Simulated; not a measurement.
# 2H-TaSe2 monolayer in a perpendicular field

Aim: how the 2H-TaSe2 monolayer screens a field along its normal, and what the field does to its bands. A positive field points along +c.

Program: an electronic-structure code. Level of theory: plane-wave DFT, LDA, built-in PAW. Results are calculated unless marked as measured.

## Step 1: Set-up

The cell holds 3 atoms: 2 Se and 1 Ta. Cell: a = 3.470 Å, b = 3.470 Å, c = 21.768 Å, α = 90.0°, β = 90.0°, γ = 120.0°. Vacuum lies along c.

## Step 2: Relaxation

The starting cell is a guess, so the in-plane lattice and the atoms are relaxed first, with the slab cut off from its images along the normal. The program lengthens the vector along the normal by itself, so c and the volume that it reports differ from the typed ones.

input.yaml reads:

```yaml
crystal:
  lattice:
    - [3.47, 0.0, 0.0]
    - [-1.735, 3.0051081511, 0.0]
    - [0.0, 0.0, 21.7676871774]
  atoms:
    - { symbol: Se, position: [0.3333333333, 0.6666666667, 0.4134568788] }
    - { symbol: Ta, position: [0.0, 0.0, 0.5] }
    - { symbol: Se, position: [0.3333333333, 0.6666666667, 0.5865431212] }
  periodic: [true, true, false]
kpoints:
  mp_grid: { grid: [12, 12, 1] }
hamiltonian:
  xc: lda
scf:
  occupations: { method: fermi_dirac, width: 0.05 }
  convergence: { dr2_threshold: 1.0e-09 }
relax:
  f_tol: 0.004
  max_steps: 90
  cell: {}
output:
  write_potential: true
  write_density: true
  volumetric_format: npy
```

The run is started by

```console
$ dft run input.yaml --threads 2 --pin off --max-ram 3072MiB --backend cpu --events-out ev --progress --plain --runs-dir out
```

Numbers of over 12 decimals in the logs are rounded to 6 here.

Output:

```text
Warning: crystal.periodic: the lattice vector that does not repeat stood 0.000° off the slab's normal, 21.768 Å along it as the deck builds it. The run solves the slab on a vector along the normal, 31.335 Å long, with every atom where it was (on the deck's vector they left 18.00 Å outside them, and the widest stretch free of ions among them is 1.88 Å). A fractional position that the run reports is one of the run's ce [...]
Warning: relax.cell: scf.convergence.dr2_threshold = 1e-9 eV is looser than the 1.58270245271e-10 eV advised for a relaxation that steers and ends on the stress (1e-10 eV for each atom of the cell: 3, times the square of relax.cell.stress_2d_tol = 0.05 N/m over 13.8 Å (the atoms' height at the walk's start and 5 Å past either face), 3.632e-2 GPa, over a crystal's default 0.05). What an SCF threshold leaves in a stress goes as its square root, and in the free energy as the threshold itself, and one threshold admits the most on a small cell: [figures from the program's tests cut] Set scf.convergence.dr2_threshold to 1.58270245271e-10 eV or tighter. [rest of the remark cut]
crystal.periodic: the lattice vector that does not repeat stood 0.000° off the slab's normal, 21.768 Å along it as the deck builds it. The run solves the slab on a vector along the normal, 31.335 Å long, with every atom where it was (on the deck's vector they left 18.00 Å outside them, and the widest stretch free of ions among them is 1.88 Å). A fractional position that the run reports is one of the run's cell, which [...]
Engine: dft, x86_64-unknown-linux-gnu
Pseudopotentials: kind: paw
Pseudopotential: Se, paw, valence charge 16, recommended cutoff 420 eV (normal), Se.paw
Pseudopotential: Ta, paw, valence charge 13, recommended cutoff 420 eV (normal), Ta.paw
Functional definition: SPW92
  exchange = slater_x
  correlation = pw_c
Crystal: 3 atoms, lattice volume = 326.757 Å³
Basis set: ecut = 420 eV, 6351 PW (Γ)
Bands: 27, of which v1, the nominal top of the filled ones, is band 23 counted from 1 (22 counted from 0)
Symmetry: 12 space group operations
Space group: P-6m2 (ITA 187), of the structure as read, at distance tolerance 6.9e-5 Å
k-points: 19 of 144 (time reversal used)
Non-local potential: Se, projectors of the file, l = 0: 2, l = 1: 2, l = 2: 3, l = 3: 1
Non-local potential: Ta, projectors of the file, l = 0: 3, l = 1: 2, l = 2: 2, l = 3: 1
PAW form: soft (Blöchl's): semilocal exchange-correlation on the pseudo side does not see the compensation charge
PAW frozen core: Se, regenerated for the run's functional, and the local potential with it (the file was generated under x = pbe(κ = 0.804, μ = 0.219515), c = pbe(β = 0.066725))
PAW frozen core: Ta, regenerated for the run's functional, and the local potential with it (the file was generated under x = pbe(κ = 0.804, μ = 0.219515), c = pbe(β = 0.066725))
PAW one-centre angular grid: Se, 590 points (default); XC on 64 Gauss nodes
PAW one-centre angular grid: Ta, 590 points (default); XC on 64 Gauss nodes
Initial density: superposition of atomic densities (neutral atoms: chi_scale 0, normalization atom), corrected by the library's trained network
Initial wavefunctions: pseudopotential atomic-orbital guess
Functional: x = slater, c = lda
SCF iter   1: F=—  HF=-20450.620456 eV  |F-HF|=—  |Δ(HF+E_count)|=         —  Δρ=3.14e-3  dr2=4.56e-2  ethr=1.77e-3  ⟨swp⟩=12.1  Hψ=3078  notcnv=0
preconditioner: auto → LDOS  [metal: Δε(μ)=0.040 eV  Ē_g=7.451 eV  σ=0.050 eV  W_gap=0.20  n_scr=18 (ndim 8)  ℏωp=8.5 eV  f_vac=0.763  D(μ)=4.11/eV (n_scr^D=14)  β→1.0]
SCF iter   2: F=—  HF=-20450.612845 eV  |F-HF|=—  |Δ(HF+E_count)|=   7.61e-3  Δρ=1.11e-3  dr2=3.66e-3  ethr=1.01e-4  ⟨swp⟩=3.4  Hψ=1234  notcnv=0
SCF iter   3: F=—  HF=-20450.613651 eV  |F-HF|=—  |Δ(HF+E_count)|=   8.06e-4  Δρ=4.54e-4  dr2=1.02e-3  ethr=8.14e-6  ⟨swp⟩=2.7  Hψ=829  notcnv=0
SCF iter   4: F=—  HF=-20450.613624 eV  |F-HF|=—  |Δ(HF+E_count)|=   2.73e-5  Δρ=1.81e-4  dr2=1.44e-4  ethr=2.27e-6  ⟨swp⟩=3.1  Hψ=820  notcnv=0
SCF iter   5: F=—  HF=-20450.613665 eV  |F-HF|=—  |Δ(HF+E_count)|=   4.11e-5  Δρ=3.92e-5  dr2=3.69e-6  ethr=3.20e-7  ⟨swp⟩=3.2  Hψ=854  notcnv=0
SCF iter   6: F=—  HF=-20450.613751 eV  |F-HF|=—  |Δ(HF+E_count)|=   8.61e-5  Δρ=1.40e-5  dr2=9.64e-7  ethr=8.20e-9  ⟨swp⟩=3.6  Hψ=1180  notcnv=0
SCF iter   7: F=—  HF=-20450.613752 eV  |F-HF|=—  |Δ(HF+E_count)|=   3.82e-7  Δρ=4.94e-6  dr2=1.43e-7  ethr=2.14e-9  ⟨swp⟩=3.9  Hψ=1203  notcnv=0
SCF iter   8: F=—  HF=-20450.613752 eV  |F-HF|=—  |Δ(HF+E_count)|=   1.95e-7  Δρ=1.41e-6  dr2=7.74e-9  ethr=3.17e-10  ⟨swp⟩=2.1  Hψ=610  notcnv=0
SCF iter   9: F=-20450.613752 eV  HF=-20450.613752 eV  |F-HF|=1.83e-9  |Δ(HF+E_count)|=   4.17e-8  Δρ=3.50e-7  dr2=4.95e-10  ethr=2.22e-12  ⟨swp⟩=13.4  Hψ=4126  notcnv=0
SCF 1 converged in 9 iterations: F = -20450.613752 eV  dr2 = 4.95e-10
  greatest PAW one-centre occupation: 1.000 electrons in one spin orbital (limit 2), on the Ta atom at site 1 (counted from 0), in its partial waves of l = 0
relax step   1: F+E_penalty+E_count = -20450.61375175 eV  Δ(F+E_penalty+E_count) = +0.000e0 eV  max|allowed force component| = 2.975e0 eV/Å  Δτ_max = 0.0000 Å  P = -7.561 N/m  Ω = 326.757 Å³  fix = [c, alpha, beta]  reactions: c -0.000 N/m  (9 SCF iters, accepted)
Crystal: 3 atoms, lattice volume = 322.720 Å³
Basis set: ecut = 420 eV, 6261 PW (Γ)
Initial density: handed on by an earlier stage of this run
Initial wavefunctions: those handed on with the density
iter 1 solved again at ethr=7.57e-4 eV; its pass at ethr=3.10e-3 eV (dr2=3.41e-1 eV) is discarded
SCF iter   1: F=—  HF=-20451.491201 eV  |F-HF|=—  |Δ(HF+E_count)|=         —  Δρ=6.12e-3  dr2=3.44e-1  ethr=7.57e-4  ⟨swp⟩=2.0  Hψ=3489  notcnv=0
preconditioner: auto → LDOS  [insulator: Δε(μ)=0.144 eV  Ē_g=8.042 eV  σ=0.050 eV  W_gap=0.61  n_scr=18 (ndim 8)  ℏωp=8.5 eV  f_vac=0.775  D(μ)=2.52/eV (n_scr^D=10)  ε∞_Penn≈2.1  β→1.0]
SCF iter   2: F=—  HF=-20451.438985 eV  |F-HF|=—  |Δ(HF+E_count)|=   5.22e-2  Δρ=2.71e-3  dr2=3.33e-2  ethr=7.57e-4  ⟨swp⟩=3.3  Hψ=934  notcnv=0
SCF iter   3: F=—  HF=-20451.434166 eV  |F-HF|=—  |Δ(HF+E_count)|=   4.82e-3  Δρ=7.64e-4  dr2=6.02e-3  ethr=7.39e-5  ⟨swp⟩=3.1  Hψ=1042  notcnv=0
SCF iter   4: F=—  HF=-20451.433244 eV  |F-HF|=—  |Δ(HF+E_count)|=   9.22e-4  Δρ=2.96e-4  dr2=5.59e-4  ethr=1.34e-5  ⟨swp⟩=3.0  Hψ=941  notcnv=0
SCF iter   5: F=—  HF=-20451.433137 eV  |F-HF|=—  |Δ(HF+E_count)|=   1.06e-4  Δρ=6.00e-5  dr2=1.65e-5  ethr=1.24e-6  ⟨swp⟩=3.3  Hψ=863  notcnv=0
[...]
Crystal: 3 atoms, lattice volume = 310.054 Å³
Basis set: ecut = 420 eV, 6105 PW (Γ)
iter 1 solved again at ethr=2.19e-4 eV; its pass at ethr=3.10e-3 eV (dr2=9.85e-2 eV) is discarded
SCF iter   1: F=—  HF=-20451.497076 eV  |F-HF|=—  |Δ(HF+E_count)|=         —  Δρ=2.72e-3  dr2=9.98e-2  ethr=2.19e-4  ⟨swp⟩=2.1  Hψ=3763  notcnv=0
preconditioner: auto → LDOS  [insulator: Δε(μ)=0.154 eV  Ē_g=8.477 eV  σ=0.050 eV  W_gap=0.64  n_scr=18 (ndim 8)  ℏωp=8.7 eV  f_vac=0.775  D(μ)=2.29/eV (n_scr^D=10)  ε∞_Penn≈2.1  β→1.0]
SCF iter   2: F=—  HF=-20451.483472 eV  |F-HF|=—  |Δ(HF+E_count)|=   1.36e-2  Δρ=1.57e-3  dr2=1.52e-2  ethr=2.19e-4  ⟨swp⟩=3.7  Hψ=934  notcnv=0
SCF iter   3: F=—  HF=-20451.480756 eV  |F-HF|=—  |Δ(HF+E_count)|=   2.72e-3  Δρ=4.49e-4  dr2=1.90e-3  ethr=3.38e-5  ⟨swp⟩=3.8  Hψ=1246  notcnv=0
SCF iter   4: F=—  HF=-20451.480475 eV  |F-HF|=—  |Δ(HF+E_count)|=   2.81e-4  Δρ=1.56e-4  dr2=2.05e-4  ethr=4.23e-6  ⟨swp⟩=3.2  Hψ=867  notcnv=0
SCF iter   5: F=—  HF=-20451.480464 eV  |F-HF|=—  |Δ(HF+E_count)|=   1.02e-5  Δρ=2.62e-5  dr2=2.01e-6  ethr=4.55e-7  ⟨swp⟩=3.2  Hψ=883  notcnv=0
SCF iter   6: F=—  HF=-20451.480546 eV  |F-HF|=—  |Δ(HF+E_count)|=   8.19e-5  Δρ=8.14e-6  dr2=2.03e-7  ethr=4.47e-9  ⟨swp⟩=4.3  Hψ=1247  notcnv=0
SCF iter   7: F=—  HF=-20451.480547 eV  |F-HF|=—  |Δ(HF+E_count)|=   4.48e-7  Δρ=2.55e-6  dr2=1.46e-8  ethr=4.52e-10  ⟨swp⟩=3.0  Hψ=1068  notcnv=0
SCF iter   8: F=—  HF=-20451.480547 eV  |F-HF|=—  |Δ(HF+E_count)|=   3.57e-8  Δρ=1.03e-6  dr2=2.62e-9  ethr=3.24e-11  ⟨swp⟩=3.5  Hψ=1129  notcnv=0
SCF iter   9: F=-20451.480547 eV  HF=-20451.480547 eV  |F-HF|=1.10e-9  |Δ(HF+E_count)|=   1.43e-8  Δρ=2.77e-7  dr2=1.57e-10  ethr=2.22e-12  ⟨swp⟩=12.9  Hψ=3946  notcnv=0
SCF 3 converged in 9 iterations: F = -20451.480547 eV  dr2 = 1.57e-10
relax step   3: F+E_penalty+E_count = -20451.48054689 eV  Δ(F+E_penalty+E_count) = -4.732e-2 eV  max|allowed force component| = 3.456e-1 eV/Å  Δτ_max = 0.0441 Å  P = +1.278 N/m  Ω = 310.054 Å³  energy of the carried Pulay correction = +6.839e-4 eV  fix = [c, alpha, beta]  reactions: c +0.000 N/m  (9 SCF iters, accepted)
[...]
relax step   4: F+E_penalty+E_count = -20451.48902835 eV  Δ(F+E_penalty+E_count) = -8.481e-3 eV  max|allowed force component| = 3.335e-2 eV/Å  Δτ_max = 0.0174 Å  P = -0.076 N/m  Ω = 312.804 Å³  energy of the carried Pulay correction = +5.688e-4 eV  fix = [c, alpha, beta]  reactions: c -0.000 N/m  (8 SCF iters, accepted)
[...]
relax step   5: F+E_penalty+E_count = -20451.48909678 eV  Δ(F+E_penalty+E_count) = -6.843e-5 eV  max|allowed force component| = 5.361e-4 eV/Å  Δτ_max = 0.0020 Å  P = -0.012 N/m  Ω = 312.792 Å³  energy of the carried Pulay correction = +5.693e-4 eV  fix = [c, alpha, beta]  reactions: c -0.000 N/m  (6 SCF iters, accepted)
Initial wavefunctions: pseudopotential atomic-orbital guess (no wavefunctions were taken with the density)
iter 1 solved again at ethr=4.01e-7 eV; its pass at ethr=3.10e-3 eV (dr2=1.80e-4 eV) is discarded
SCF iter   1: F=—  HF=-20451.488515 eV  |F-HF|=—  |Δ(HF+E_count)|=         —  Δρ=2.10e-5  dr2=1.70e-7  ethr=4.01e-7  ⟨swp⟩=7.2  Hψ=5630  notcnv=0
eigensolver tolerance schedule: the retry pair's looser diagonalisation over-reported the residual by 1058.78 of it (diagonalisation noise at 0.16 of the residual, at the tolerance the schedule requests for it); recorded, not acted on — ethr = c·dr2/N_el stays at c = 1.0e-1
preconditioner: auto → LDOS  [insulator: Δε(μ)=0.162 eV  Ē_g=8.432 eV  σ=0.050 eV  W_gap=0.66  n_scr=18 (ndim 8)  ℏωp=8.7 eV  f_vac=0.774  D(μ)=2.30/eV (n_scr^D=10)  ε∞_Penn≈2.1  β→1.0]
SCF iter   2: F=—  HF=-20451.488514 eV  |F-HF|=—  |Δ(HF+E_count)|=   3.66e-7  Δρ=3.97e-6  dr2=7.97e-8  ethr=3.78e-10  ⟨swp⟩=4.7  Hψ=1612  notcnv=0
SCF iter   3: F=—  HF=-20451.488514 eV  |F-HF|=—  |Δ(HF+E_count)|=   1.92e-7  Δρ=1.89e-6  dr2=8.01e-9  ethr=1.77e-10  ⟨swp⟩=3.2  Hψ=1172  notcnv=0
SCF iter   4: F=-20451.488514 eV  HF=-20451.488514 eV  |F-HF|=5.09e-11  |Δ(HF+E_count)|=  7.13e-10  Δρ=3.18e-7  dr2=1.16e-10  ethr=2.22e-12  ⟨swp⟩=15.3  Hψ=4984  notcnv=0
SCF 6 converged in 4 iterations: F = -20451.488514 eV  dr2 = 1.16e-10
relax step   6: F+E_penalty+E_count = -20451.48851401 eV  Δ(F+E_penalty+E_count) = +5.828e-4 eV  max|allowed force component| = 6.515e-4 eV/Å  Δτ_max = 0.0000 Å  P = -0.013 N/m  Ω = 312.792 Å³  fix = [c, alpha, beta]  reactions: c -0.000 N/m  stress off target by 1.27e-2 N/m on what of the cell is left free  SCF on the basis re-selected at this cell (its energy is not comparable with the rows above)  (4 SCF iters)
basis re-selected at this cell: Δ(F+E_penalty+E_count) = +5.828e-4 eV, ΔP = -0.001 N/m vs the last step (what re-selecting the basis moved, of the pressure what is left beyond the Pulay correction that the steps carried, after the strain that the cell walked since its last selection, with what the two solves' SCF thresholds leave and, on support functions, any second-order correction that the steps lacked; it is no m [...]
WARN: The output density's exchange-correlation potential varies sharply where the density is thin. Do not read a vacuum level from v_tot or v_xc, or from such a field of the output density. On a cell that repeats whose density bears no net charge and no dipole along the vacuum's axis use v_es (v_loc + v_h of the components); under efield.dipole_correction with no amplitude use v_es + v_field, which holds any externa [...]
SCF converged after 4 iterations
Free energy (F): -20451.488514 eV
Harris-Foulkes:  -20451.488514 eV  (|F-HF|=5.09e-11)
Internal energy: -20451.468765 eV  (E = F + TS)
E sigma→0 (E₀):  -20451.478639 eV
Entropy (-TS):   -0.019749 eV (-6.583 meV/atom)
Fermi energy:    -5.633034 eV
--- Per-component energies (eV) ---
  E_band       = -1626.734196
  E_kinetic    = 607.686319
  E_local      = -117827.837152  (includes V_loc(G=0)·N_el)
  E_nonlocal   = -1158.310743
  E_hartree    = 58422.748274
  E_xc         = -425.495924
  E_vxc        = -402.954372  (∫ρ·V_xc dr)
  E_paw        = -11802.665538  (= ΣΔE_a)
  E_vpaw       = 309.186404  (= ΣTr[D̂ρ^β])
  E_aug_tail   = -0.001048  (compensation charges beyond the density's cutoff)
  E_ewald      = 51727.713421
  E_core_change = 4.693627  (= ΣΔE_core)
  E_smearing   = -0.019749  (= −TS)
  E_closure    = 0.000000  (closes the sum)
  Σ components = -20451.488514   (vs F -20451.488514, Δ=0.00e0)
--- Forces (eV/Å), atoms counted from 1 ---
  atom   1  Se     0.00000000    -0.00000000    -0.00065154
  atom   2  Ta     0.00000000    -0.00000000    -0.00000000
  atom   3  Se     0.00000000    -0.00000000     0.00065154
  max |Σ_I F_I| component: 6.25e-17 eV/Å
--- 2D stress c σ (N/m, compression-positive) ---
       -0.012726       0.000000       0.000000
        0.000000      -0.012726       0.000000
        0.000000       0.000000       0.000000
  P = ½ c Tr σ = -0.0127 N/m
--- Band table (eV; the first three rows and the last of 19) ---
  k-point 0: bands = [... 19 lower, -7.2582, -6.4152, -6.4152, -4.9908, -2.2283, -2.2283, -2.0954, -2.0954]
  k-point 1: bands = [... 19 lower, -7.4712, -6.5900, -6.4093, -5.0449, -2.4684, -2.4054, -2.1972, -2.0239]
  k-point 2: bands = [... 19 lower, -7.2342, -6.9966, -6.5636, -5.2943, -2.8687, -2.4883, -2.4138, -1.5553]
  k-point 18: bands = [... 19 lower, -8.9287, -8.3917, -7.3503, -4.9354, -3.3583, -1.8566, -1.2499, -0.0229]
  the weakly bound empty levels are not read free of the cell's end (no_gap_told)
--- Relaxed structure (5 steps of the walk, 5 accepted, 1 SCFs on fresh bases) ---
  F+E_penalty+E_count = -20451.48851401 eV   max|allowed force component| = 6.515e-4 eV/Å   (the final SCF, on the basis selected at the relaxed cell)
  cell:  # Å, volume = 312.7921 Å³
    - [3.395042, 0.0, 0.0]
    - [-1.697521, 2.940193, 0.0]
    - [0.0, 0.0, 31.335374]
  atoms:
    - { symbol: Se, position: [0.333333, 0.666667, 0.294436] }
    - { symbol: Ta, position: [-2.878355989888598e-17, 0, 0.347334] }
    - { symbol: Se, position: [0.333333, 0.666667, 0.400232] }
```

Wall time 67 s (2 threads of AMD EPYC 7R43, shared host); peak memory 0.56 GiB.

Relaxation path:

| step | energy less that of the first step (eV) | largest force component (eV/Å) | volume (Å³) |
| --- | --- | --- | --- |
| 1 | 0.0000 | 2.9750 | 326.76 |
| 2 | -0.8195 | 0.7120 | 322.72 |
| 3 | -0.8668 | 0.3456 | 310.05 |
| 4 | -0.8753 | 0.0333 | 312.80 |
| 5 | -0.8753 | 0.0005 | 312.79 |
| 6* | -0.8748 | 0.0007 | 312.79 |

Relaxation steps marked * repeat the geometry before them on a plane-wave basis chosen anew for their cell, so energy and pressure can jump there.

The run keeps the 12 symmetry operations that it works with, so distortions that break them were not tested.

| cell as run | before | after | change |
| --- | --- | --- | --- |
| a (Å) | 3.470 | 3.395 | -2.2 % |
| b (Å) | 3.470 | 3.395 | -2.2 % |

The atoms that moved most (Å, along periodic axes as changes of fractional coordinates times the final cell, across vacuum about the mean position):

| atom | dx | dy | dz | length |
| --- | --- | --- | --- | --- |
| Se3 | 0.000 | 0.000 | -0.226 | 0.226 |
| Se1 | 0.000 | 0.000 | 0.226 | 0.226 |

Final coordinates:

```xyz
3
Lattice="3.3950 0.0000 0.0000 -1.6975 2.9402 0.0000 0.0000 0.0000 31.3354" Properties=species:S:1:pos:R:3
Se    0.0000    1.9601    9.2263
Ta    0.0000    0.0000   10.8838
Se    0.0000    1.9601   12.5414
```

Numbers from this step:

```
energy at zero smearing : -20451.4786 eV
```

The lattice constant a goes from 3.470 to 3.395 Å.

(Continued in part 2 of 3.)

[Logs are printed without paths, hosts, clocks, repeated set-up lines and the standing remarks that a program may print on its own settings, such as how far it seeks lower states.]

[Hosts, paths, dates, database ids (printed as entryN), source tags and the programs' standing remarks are cut or masked in the printed files.]

[Maps of the electrostatic potential energy from the program leave out the sawtooth potential of an applied field or a dipole correction, so their vacuum need not be flat; planar profiles and work functions include it.]
